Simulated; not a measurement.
Computed results, one entry a study.

```cif
data_rbsbs3
_symmetry_space_group_name_H-M 'Pm-3m'
_symmetry_Int_Tables_number 221
_cell_length_a 5.0714
_cell_length_b 5.0714
_cell_length_c 5.0714
_cell_angle_alpha 90.000
_cell_angle_beta 90.000
_cell_angle_gamma 90.000
_cell_volume 130.43
loop_
_atom_site_label
_atom_site_type_symbol
_atom_site_symmetry_multiplicity
_atom_site_Wyckoff_symbol
_atom_site_fract_x
_atom_site_fract_y
_atom_site_fract_z
_atom_site_occupancy
Rb1 Rb 1 a 0.00000 0.00000 0.00000 1
Sb1 Sb 1 b 0.50000 0.50000 0.50000 1
S1 S 3 c 0.50000 0.50000 0.00000 1
_calc_subject 'Lattice dynamics of RbSbS3 (model cell, started as cubic perovskite with Sb in the octahedra)'
_calc_method 'DFT PBEsol, scalar-relativistic, plane waves, PAW; PAW set soft_1'
_calc_program 'unnamed code'
_calc_settings_of_one_run 'cutoff 420 eV, 8×8×8 k-mesh, 2×2×2 q-mesh, Methfessel-Paxton occupations, smearing width 0.2 eV, PAW set soft 1'
_calc_cost '5 runs, 2.1 min in all on 8 threads of Arm Neoverse V2, shared host (the runs of this entry)'
_calc_notes 'The structure was built from a prototype and need not be the compound’s stable phase. The program’s warnings: eigensolver not converged and vibrations at or below zero. With no gap, or one that is small against the smearing, the frequencies hang on the k mesh and the smearing, most of all near Kohn anomalies. Spin-orbit coupling is left out, which can matter for the heavy elements here. The PAW files were made for PBE and serve the other functionals too. A phonon run warned that its eigensolver left some bands unconverged in a pass. The starting cell was built on a prototype and not taken from a measurement, so the phase need not exist. These are harmonic frequencies at zero temperature: anharmonic shifts, linewidths and thermal expansion are left out.'
_calc_space_group_after_relaxation_within_0p01_a 'Pm-3m'
_calc_volume_per_atom '26.1 Å³'
_calc_electronic_character 'no gap on this mesh'
_calc_highest_optical_mode_at_the_zone_centre_no_lo_to_term '200 cm⁻¹'
_calc_lowest_optical_zone_centre_mode '-79.3 cm⁻¹'
_calc_lowest_mode_on_the_q_mesh_acoustic_modes_at_gamma_apart '-126 cm⁻¹'
_calc_highest_frequency_on_the_path_or_at_a_solved_wavevector '270 cm⁻¹'
_calc_imaginary_modes_on_the_2x2x2_q_mesh 'yes'
```

[Logs are printed without paths, hosts, clocks, repeated set-up lines and the standing remarks that a program may print on its own settings, such as how far it seeks lower states.]

[Hosts, paths, dates, database ids (printed as entryN), source tags and the programs' standing remarks are cut or masked in the printed files.]
